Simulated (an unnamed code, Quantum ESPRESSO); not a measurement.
# Work function of Li(100), 7 layers, part 2 of 5

Wanted: work functions and the surface dipole of Li(100), 7 layers at several levels, with their cost.

Quantum ESPRESSO 7.5; plane-wave DFT, PBE, GBRV ultrasoft pseudopotentials; geometry and cross-check by the unnamed code with PAW datasets.

So far. Step 2 (Geometry from the unnamed code):  Held were the atoms numbered 3, 4 and 5; the forces quoted are those on the free ones.

## 3. Ground state

The work function is the vacuum level less the Fermi level, so the run needs a vacuum wide enough for a flat potential.

Level of this step: plane-wave DFT, PBE, GBRV ultrasoft pseudopotentials (Quantum ESPRESSO 7.5).

File scf.in:

```
&control
  prefix = 'scf'
  outdir = './out'
  pseudo_dir = './pseudo'
  calculation = 'scf'
  tprnfor = .true.
/
&system
  ibrav = 0
  nat = 7
  ntyp = 1
  ecutwfc = 40
  ecutrho = 200
  occupations = 'smearing'
  smearing = 'mv'
  degauss = 0.02
/
&electrons
  conv_thr = 1e-07
  mixing_beta = 0.4
  electron_maxstep = 120
  mixing_mode = 'local-TF'
/
ATOMIC_SPECIES
  Li  6.9400  li_pbe_v1.4.uspp.F.UPF
CELL_PARAMETERS angstrom
  3.49000000000000 0.00000000000000 0.00000000000000
  0.00000000000000 3.49000000000000 0.00000000000000
  0.00000000000000 0.00000000000000 26.47000000000000
ATOMIC_POSITIONS crystal
  Li  0.000000000000 0.000000000000 0.306102477872
  Li  0.500000000000 0.500000000000 0.372340348555
  Li  0.000000000000 0.000000000000 0.434076312800
  Li  0.500000000000 0.500000000000 0.500000000000
  Li  0.000000000000 0.000000000000 0.565923687200
  Li  0.500000000000 0.500000000000 0.627659657705
  Li  0.000000000000 0.000000000000 0.693897510521
K_POINTS automatic
  8 8 1 0 0 0
```

On the command line:

```
$ OMP_NUM_THREADS=1 mpirun -n 2 pw.x -nk 2 -in scf.in > scf.out
```

The log of the run:

```text
Program PWSCF v.7.5 starts
[citation notice left out]

     Parallel version (MPI & OpenMP), running on       2 processor cores
     Number of MPI processes:                 2
     Threads/MPI process:                     1

     MPI processes distributed on     1 nodes
[...]
Current dimensions of program PWSCF are:
     Max number of different atomic species (ntypx) = 10
     Max number of k-points (npk) =  40000
     Max angular momentum in pseudopotentials (lmaxx) =  4
     Message from routine setup:
     using ibrav=0 with symmetry is DISCOURAGED, use correct ibrav instead

     K-points division:     npool     =       2
     Subspace diagonalization in iterative solution of the eigenvalue problem:
     a serial algorithm will be used

     G-vector sticks info
     --------------------
     sticks:   dense  smooth     PW     G-vecs:    dense   smooth      PW
     Sum         681     553    177               103745    74449   12719

     Using Slab Decomposition

     bravais-lattice index     =            0
     lattice parameter (alat)  =       6.5951  a.u.
     unit-cell volume          =    2175.7119 (a.u.)^3
     number of atoms/cell      =            7
     number of atomic types    =            1
     number of electrons       =        21.00
     number of Kohn-Sham states=           15
     kinetic-energy cutoff     =      40.0000  Ry
     charge density cutoff     =     200.0000  Ry
     scf convergence threshold =      1.0E-07
     mixing beta               =       0.4000
     number of iterations used =            8  local-TF  mixing
     Exchange-correlation=  SLA  PW   PBX  PBC
                           (   1   4   3   4   0   0   0)

     celldm(1)=   6.595144  celldm(2)=   0.000000  celldm(3)=   0.000000
     celldm(4)=   0.000000  celldm(5)=   0.000000  celldm(6)=   0.000000

     crystal axes: (cart. coord. in units of alat)
               a(1) = (   1.000000   0.000000   0.000000 )
               a(2) = (   0.000000   1.000000   0.000000 )
               a(3) = (   0.000000   0.000000   7.584527 )

     reciprocal axes: (cart. coord. in units 2 pi/alat)
               b(1) = (  1.000000  0.000000  0.000000 )
               b(2) = (  0.000000  1.000000  0.000000 )
               b(3) = (  0.000000  0.000000  0.131847 )

     PseudoPot. # 1 for Li read from file:
     ./pseudo/li_pbe_v1.4.uspp.F.UPF
     Pseudo is Ultrasoft, Zval =  3.0
     Generated by new atomic code, or converted to UPF format
     Using radial grid of  751 points,  5 beta functions with:
                l(1) =   0
                l(2) =   0
                l(3) =   0
                l(4) =   1
                l(5) =   1
     Q(r) pseudized with 10 coefficients,  rinner =    1.150   1.150   1.150

     atomic species   valence    mass     pseudopotential
     Li                3.00     6.94000     Li( 1.00)

     16 Sym. Ops., with inversion, found

   Cartesian axes

     site n.     atom                  positions (alat units)
         1        Li     tau(   1) = (   0.0000000   0.0000000   2.3216426  )
         2        Li     tau(   2) = (   0.5000000   0.5000000   2.8240255  )
         3        Li     tau(   3) = (   0.0000000   0.0000000   3.2922636  )
         4        Li     tau(   4) = (   0.5000000   0.5000000   3.7922636  )
         5        Li     tau(   5) = (   0.0000000   0.0000000   4.2922636  )
         6        Li     tau(   6) = (   0.5000000   0.5000000   4.7605018  )
         7        Li     tau(   7) = (   0.0000000   0.0000000   5.2628846  )

     number of k points=    15  Marzari-Vanderbilt smearing, width (Ry)=  0.0200
                       cart. coord. in units 2pi/alat
        k(    1) = (   0.0000000   0.0000000   0.0000000), wk =   0.0312500
        k(    2) = (   0.0000000   0.1250000   0.0000000), wk =   0.1250000
        k(    3) = (   0.0000000   0.2500000   0.0000000), wk =   0.1250000
        k(    4) = (   0.0000000   0.3750000   0.0000000), wk =   0.1250000
        k(    5) = (   0.0000000  -0.5000000   0.0000000), wk =   0.0625000
        k(    6) = (   0.1250000   0.1250000   0.0000000), wk =   0.1250000
        k(    7) = (   0.1250000   0.2500000   0.0000000), wk =   0.2500000
        k(    8) = (   0.1250000   0.3750000   0.0000000), wk =   0.2500000
        k(    9) = (   0.1250000  -0.5000000   0.0000000), wk =   0.1250000
        k(   10) = (   0.2500000   0.2500000   0.0000000), wk =   0.1250000
[...]
k(   15) = (  -0.5000000  -0.5000000   0.0000000), wk =   0.0312500

     Dense  grid:   103745 G-vectors     FFT dimensions: (  30,  30, 225)

     Smooth grid:    74449 G-vectors     FFT dimensions: (  27,  27, 216)

     Initial potential from superposition of free atoms

     starting charge      17.8448, renormalised to      21.0000

     negative rho (up, down):  1.471E-04 0.000E+00
     Starting wfcs are   35 randomized atomic wfcs

     Self-consistent Calculation

     iteration #  1     ecut=    40.00 Ry     beta= 0.40
     Davidson diagonalization with overlap
     ethr =  1.00E-02,  avg # of iterations =  2.3

     negative rho (up, down):  1.638E-04 0.000E+00

     total energy              =    -101.66546297 Ry
     estimated scf accuracy    <       1.30106220 Ry

     iteration #  2     ecut=    40.00 Ry     beta= 0.40
[...]
negative rho (up, down):  2.560E-04 0.000E+00

[...]
total energy              =    -101.19680212 Ry
     estimated scf accuracy    <       0.73190735 Ry

     iteration #  3     ecut=    40.00 Ry     beta= 0.40
[...]
negative rho (up, down):  2.624E-05 0.000E+00

[...]
total energy              =    -101.23351506 Ry
     estimated scf accuracy    <       0.02471721 Ry

     iteration #  4     ecut=    40.00 Ry     beta= 0.40
[...]
negative rho (up, down):  1.986E-07 0.000E+00

[...]
total energy              =    -101.25301940 Ry
     estimated scf accuracy    <       0.00497218 Ry

     iteration #  5     ecut=    40.00 Ry     beta= 0.40
[...]
total energy              =    -101.25297925 Ry
     estimated scf accuracy    <       0.00088708 Ry

     iteration #  6     ecut=    40.00 Ry     beta= 0.40
[...]
total energy              =    -101.25317849 Ry
     estimated scf accuracy    <       0.00028724 Ry

     iteration #  7     ecut=    40.00 Ry     beta= 0.40
[...]
total energy              =    -101.25302213 Ry
     estimated scf accuracy    <       0.00033243 Ry

     iteration #  8     ecut=    40.00 Ry     beta= 0.40
[...]
total energy              =    -101.25303180 Ry
     estimated scf accuracy    <       0.00008702 Ry

     iteration #  9     ecut=    40.00 Ry     beta= 0.40
[...]
total energy              =    -101.25304412 Ry
     estimated scf accuracy    <       0.00002529 Ry

     iteration # 10     ecut=    40.00 Ry     beta= 0.40
[...]
total energy              =    -101.25304942 Ry
     estimated scf accuracy    <       0.00001873 Ry

     iteration # 11     ecut=    40.00 Ry     beta= 0.40
[...]
total energy              =    -101.25305199 Ry
     estimated scf accuracy    <       0.00000707 Ry

     iteration # 12     ecut=    40.00 Ry     beta= 0.40
[...]
negative rho (up, down):  7.933E-06 0.000E+00

[...]
total energy              =    -101.25305640 Ry
     estimated scf accuracy    <       0.00000139 Ry

     iteration # 13     ecut=    40.00 Ry     beta= 0.40
[...]
negative rho (up, down):  4.201E-06 0.000E+00

[...]
total energy              =    -101.25305634 Ry
     estimated scf accuracy    <       0.00000058 Ry

     iteration # 14     ecut=    40.00 Ry     beta= 0.40
[...]
negative rho (up, down):  1.162E-05 0.000E+00

[...]
End of self-consistent calculation

          k = 0.0000 0.0000 0.0000 (  9381 PWs)   bands (ev):

   -48.4570 -48.4570 -47.7418 -47.7108 -47.7084 -47.6695 -47.6695  -4.5598
    -4.1221  -3.3860  -2.4251  -1.3674  -0.3732   0.8211   1.7892

          k = 0.0000 0.1250 0.0000 (  9345 PWs)   bands (ev):

   -48.4568 -48.4568 -47.7412 -47.7104 -47.7084 -47.6696 -47.6696  -4.4151
    -3.9775  -3.2402  -2.2802  -1.2209  -0.2269   0.9551   1.9516

          k = 0.0000 0.2500 0.0000 (  9315 PWs)   bands (ev):

   -48.4564 -48.4564 -47.7397 -47.7093 -47.7084 -47.6699 -47.6698  -3.9788
    -3.5435  -2.8064  -1.8596  -0.8249   0.0800   0.7004   1.4295

          k = 0.0000 0.3750 0.0000 (  9264 PWs)   bands (ev):

   -48.4559 -48.4559 -47.7382 -47.7083 -47.7082 -47.6701 -47.6701  -3.2461
    -2.8201  -2.1019  -1.2419  -0.8695  -0.5855  -0.5302   1.1189

          k = 0.0000-0.5000 0.0000 (  9322 PWs)   bands (ev):

   -48.4558 -48.4558 -47.7375 -47.7083 -47.7077 -47.6702 -47.6702  -2.2264
    -2.1949  -1.8584  -1.7696  -1.2603  -1.1204  -0.8130   1.1139

          k = 0.1250 0.1250 0.0000 (  9333 PWs)   bands (ev):

   -48.4566 -48.4566 -47.7406 -47.7100 -47.7084 -47.6697 -47.6697  -4.2704
    -3.8328  -3.0934  -2.1332  -1.0706  -0.0735   1.1038   2.1333

[...]
the Fermi energy is    -1.1288 ev

!    total energy              =    -101.25305639 Ry
     estimated scf accuracy    <       0.00000005 Ry
     smearing contrib. (-TS)   =      -0.00182606 Ry
     internal energy E=F+TS    =    -101.25123033 Ry

     The total energy is F=E-TS. E is the sum of the following terms:
     one-electron contribution =    -390.79001701 Ry
     hartree contribution      =     185.22839520 Ry
     xc contribution           =     -23.52690518 Ry
     ewald contribution        =     127.83729667 Ry

     convergence has been achieved in  14 iterations

     Forces acting on atoms (cartesian axes, Ry/au):

     atom    1 type  1   force =     0.00000000    0.00000000    0.00023537
     atom    2 type  1   force =     0.00000000    0.00000000   -0.00008049
     atom    3 type  1   force =     0.00000000    0.00000000    0.00051545
     atom    4 type  1   force =     0.00000000    0.00000000    0.00000000
     atom    5 type  1   force =     0.00000000    0.00000000   -0.00051545
     atom    6 type  1   force =     0.00000000    0.00000000    0.00008049
     atom    7 type  1   force =     0.00000000    0.00000000   -0.00023537

     Total force =     0.000809     Total SCF correction =     0.000142
     SCF correction compared to forces is large: reduce conv_thr to get better values

[...]
=------------------------------------------------------------------------------=
   JOB DONE.
=------------------------------------------------------------------------------=
```

This step gave:

```
free energy  : -1377.6180 eV
Fermi energy : -1.129 eV
```

The run needed 14 iterations to bring the estimated error under 1e-07 Ry; the largest force on any atom, held or free, is 0.01 eV/Å.

## 4. Potential by pp.x

The vacuum level is read from the electrostatic potential (plot_num = 11), averaged over planes.

File pot.in:

```
&inputpp
  prefix = 'scf'
  outdir = './out'
  filplot = 'pot.dat'
  plot_num = 11
/
```

On the command line:

```
$ OMP_NUM_THREADS=1 mpirun -n 2 pp.x -in pot.in > pot.out
```

The log of the run:

```text
[banner, memory and clock lines left out]
Program POST-PROC v.7.5 starts

          URL

     ./out/scf.save/

     IMPORTANT: XC functional enforced from input :
     Exchange-correlation= PBE
                           (   1   4   3   4   0   0   0)
     Any further DFT definition will be discarded
     Please, verify this is what you really want

     negative rho (up, down):  1.162E-05 0.000E+00

     Calling punch_plot, plot_num =  11
     Writing data to file  pot.dat
     Message from routine chdens:
     namelist plot not found or invalid, exiting
```

Read from the output:

```
work function of the upper face                                       : 2.978 eV
slope of the potential above                                          : 0.001104 eV/Å
upper vacuum line continued to the top atoms, over the Fermi level    : 2.972 eV
work function of the lower face                                       : 2.978 eV
slope of the potential below                                          : -7.80e-4 eV/Å
lower vacuum line continued to the bottom atoms, over the Fermi level : 2.974 eV
```

Electrostatic potential energy of an electron; zero at the Fermi level. The potential energy, planar mean by z:

z (Å), potential energy, planar mean (eV) and a bar from the least value:
```
      0.0       2.98 ##############################
      0.5       2.98 ##############################
      1.0       2.98 ##############################
      1.5       2.98 ##############################
      2.0       2.98 ##############################
      2.5       2.98 ##############################
      3.0       2.98 ##############################
      3.5       2.98 ##############################
      4.0       2.97 ##############################
      4.5       2.97 ##############################
      5.0       2.94 ##############################
      5.5       2.89 #############################
      6.0       2.76 ############################
      6.5       2.44 ##########################
      7.0       1.74 #####################
      7.5       0.28 ###########
      8.0      -1.21 
      8.5      -0.57 #####
      9.0       0.65 #############
      9.5      -0.41 ######
     10.0      -0.85 ###
     10.5       0.20 ##########
     11.0      -0.20 #######
     11.5      -0.90 ##
     12.0       0.04 #########
     12.5       0.56 #############
     13.0      -0.76 ###
     13.5      -0.72 ###
     14.0       0.61 #############
     14.5      -0.06 ########
     15.0      -0.90 ##
     15.5      -0.11 ########
     16.0       0.15 ##########
     16.5      -0.85 ###
     17.0      -0.32 ######
     17.5       0.65 #############
     18.0      -0.69 ####
     18.5      -1.18 
     19.0       0.40 ############
     19.5       1.80 ######################
     20.0       2.47 ##########################
     20.5       2.77 #############################
     21.0       2.89 #############################
     21.5       2.95 ##############################
     22.0       2.97 ##############################
     22.5       2.97 ##############################
     23.0       2.98 ##############################
     23.5       2.98 ##############################
     24.0       2.98 ##############################
     24.5       2.98 ##############################
     25.0       2.98 ##############################
     25.5       2.98 ##############################
     26.0       2.98 ##############################
```

Electrostatic potential energy in the ca plane at fractional y = 0.000, with atoms of Li within 0.2 Å of it. With pseudopotentials it is smooth inside the atoms' cores, unlike the true potential.

Ten even steps from '0' (-16 eV) to '9' (3 eV), each cell a mean:
```
51004799973002799986100489997200268999999999
75347899986446899998545789998644678999999999
88788999998888999999888899999887889999999999
99999999999999999999999999999999999999999999
99999999999999999999999999999999999999999999
98889999999889999999989999999988899999999999
86667999987667899998766899998766789999999999
63015899975114799987312689997411478999999999
50103799972111689985010379997100168999999999
```
Columns run along c (16.0 Å, from fractional 0.28 to 0.88 of the cell; values clipped at the 3rd and 97th percentile), rows up along a (3.5 Å). Atoms in or near the plane, at fractional coordinates: Li at (0.31, 0.00), Li at (0.43, 0.00), Li at (0.57, 0.00), Li at (0.69, 0.00).

The vacuum is flat to 1.1 meV/Å, so its level is well defined. Inside the slab the curve depends on the local part of the pseudopotentials; only the vacuum level has a meaning of its own.

## 5. Macroscopic average

average.x takes the planar mean and smooths it over a window of one repeat.

File avg.in:

```
1
pot.dat
1.0
607
3
3.2975720875
```

On the command line:

```
$ OMP_NUM_THREADS=1 average.x < avg.in > avg.out
```

The log of the run:

```text
[banner, memory and clock lines left out]
Program AVERAGE v.7.5 starts

          URL

     Reading header from file  pot.dat
     Reading data from file  pot.dat
     Output written to file avg.dat

[...]
```

Numbers from this step:

| Item | Value |
| --- | --- |
| average.x's running mean inside the slab, on the run's own zero | -1.358 eV |
| mean potential by an exact Fourier window inside the slab, on the run's own zero | -1.357 eV |

The potential energy (planar mean) oscillates, so the rows of the table below give means over windows of 1.7 Å about each position, cut where the curve ends. Its maxima inside the range that stand out by 2 % of the span (Å: eV): 9.0: 0.669, 10.7: 0.361, 12.4: 0.665, 14.1: 0.669, 15.8: 0.357, 17.5: 0.665. Its minima: 8.1: -1.23, 9.9: -0.866, 11.5: -0.908, 13.3: -0.930, 15.0: -0.906, 16.6: -0.870, 18.4: -1.23.

Electrostatic potential energy of an electron; zero at the Fermi level; window 1.7450 Å. Table of potential energy by z; means over each step:

```csv
z (Å),planar mean (eV),running mean (eV)
0.85,2.98,2.98
2.55,2.98,2.98
4.25,2.97,2.96
5.95,2.69,2.58
7.65,0.0470,0.323
9.35,-0.167,-0.228
11.05,-0.345,-0.305
12.75,-0.178,-0.185
14.45,-0.169,-0.203
16.15,-0.332,-0.296
17.85,-0.303,-0.259
19.55,1.56,1.43
21.25,2.90,2.87
22.95,2.98,2.97
24.65,2.98,2.98
26.35,2.98,2.98
```

Where the running mean is not flat inside, average.x's window, rounded to the grid, doesn't match the spacings there.

## 6. Valence density

plot_num = 0 writes the valence density.

File rho.in:

```
&inputpp
  prefix = 'scf'
  outdir = './out'
  filplot = 'rho.dat'
  plot_num = 0
/
```

On the command line:

```
$ OMP_NUM_THREADS=1 mpirun -n 2 pp.x -in rho.in > rho.out
```

The log of the run:

```text
[banner, memory and clock lines left out]
Program POST-PROC v.7.5 starts

          URL

     ./out/scf.save/

     IMPORTANT: XC functional enforced from input :
     Exchange-correlation= PBE
                           (   1   4   3   4   0   0   0)
     Any further DFT definition will be discarded
     Please, verify this is what you really want

     negative rho (up, down):  1.162E-05 0.000E+00

     Calling punch_plot, plot_num =   0
     Writing data to file  rho.dat
     Message from routine chdens:
     namelist plot not found or invalid, exiting
```

Read from the output:

```
electrons by integration : 21.00 e
```

The valence density, planar mean oscillates, so the rows of the table below give means over windows of 1.71 Å about each position, cut where the curve ends. Its maxima inside the range that stand out by 2 % of the span (Å: e/Å³): 8.1: 0.374, 9.9: 0.382, 11.5: 0.378, 13.3: 0.365, 14.9: 0.378, 16.6: 0.382, 18.4: 0.374. Its minima: 8.9: 0.0536, 10.7: 0.0534, 12.4: 0.0513, 14.1: 0.0513, 15.8: 0.0534, 17.5: 0.0536.

Mean over planes. Valence density, planar mean against z; means over each step:

```
z (Å)  valence density, planar mean (e/Å³)
 2.56                               1.0e-5
 4.28                               2.6e-4
 5.98                              0.00484
 7.70                                0.123
 9.41                                0.145
11.12                                0.146
12.82                                0.142
14.54                                0.144
16.25                                0.147
17.96                                0.139
19.66                               0.0162
21.38                              0.00114
23.09                               4.9e-5
24.79                               1.9e-6
```

Valence density in the ca plane at fractional y = 0.000, with atoms of Li within 0.2 Å of it. It is the smooth field of the valence electrons, not physical close to the nuclei.

Ten steps, logarithmic in the rise over the least value, from '0' (0 e/Å³) to '9' (11 e/Å³), each cell a mean:
```
04762000002773000001476100000277200000000000
01211000001221000000121000000122000000000000
00000000000000000000000000000000000000000000
00000000000000000000000000000000000000000000
00000000000000000000000000000000000000000000
00000000000000000000000000000000000000000000
00110000000110000000011000000010000000000000
02541000001552000000254100000155100000000000
06983100014994000001598211000399300000000000
```
Columns run along c (16.0 Å, from fractional 0.28 to 0.88 of the cell), rows up along a (3.5 Å). Atoms in or near the plane, at fractional coordinates: Li at (0.31, 0.00), Li at (0.43, 0.00), Li at (0.57, 0.00), Li at (0.69, 0.00).

The density integrates to 21.000 electrons, as the 21 of the input ask.

(Continued in part 3 of 5.)

[Logs are printed without paths, hosts, clocks, repeated set-up lines and the standing remarks that a program may print on its own settings, such as how far it seeks lower states.]

[Hosts, paths, dates, database ids (printed as entryN), source tags and the programs' standing remarks are cut or masked in the printed files.]

[Maps of the electrostatic potential energy from the unnamed code leave out the sawtooth potential of an applied field or a dipole correction, so their vacuum need not be flat; planar profiles and work functions include it.]
